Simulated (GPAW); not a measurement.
Records of electronic-structure calculations.

```json
{"subject": "2H-WTe2 monolayer: work function by functional and basis", "lattice_ang": [[3.5496, -0.0, 0.0], [-1.7748, 3.074, 0.0], [0.0, 0.0, 17.6248]], "atoms": [["Te", 0.3333, 0.6667, 0.3972], ["W", 0.0, 1.0, 0.5], ["Te", 0.3333, 0.6667, 0.6028]], "method": "GPAW, PAW setups; slab in vacuum (and 2 further levels or steps)", "program": "GPAW 26.7.0", "settings_of_one_run": "mode pw, cutoff 400 eV, PBE, k mesh (9, 9), fermi-dirac smearing, smearing width 0.05 eV, nbands 160, dipole on, probe 4.8 Å, vac 7 Å", "cost": "9 runs, 6.7 min in all on 1 thread of Arm Neoverse V2, shared host (the runs of this entry)", "notes": "Work functions of a gapped slab move with the place of the Fermi level in the gap; over the runs without a planted fault the highest filled level on the mesh lies 4.51 (lcao) to 5.05 eV (vdW-DF2) under the upper vacuum level. The layer’s cell and atoms come from the relaxation; spin-orbit coupling and temperature are left out.", "results": {"work_function_both_faces_fermi_level_placed_in_the_gap_by_the_smearing": "4.16 eV", "ionisation_energy_from_the_upper_face_highest_filled_level_on_the_mesh": "4.70 eV", "electron_affinity_from_the_upper_face_lowest_empty_kohn_sham_level_on_the_mesh": "3.62 eV", "dipole_along_the_normal": "-5.8e-4 e Å, near the numerical noise"}}
```

[Logs are printed without paths, hosts, clocks, repeated set-up lines and the standing remarks that a program may print on its own settings, such as how far it seeks lower states.]

[Hosts, paths, dates, database ids (printed as entryN), source tags and the programs' standing remarks are cut or masked in the printed files.]
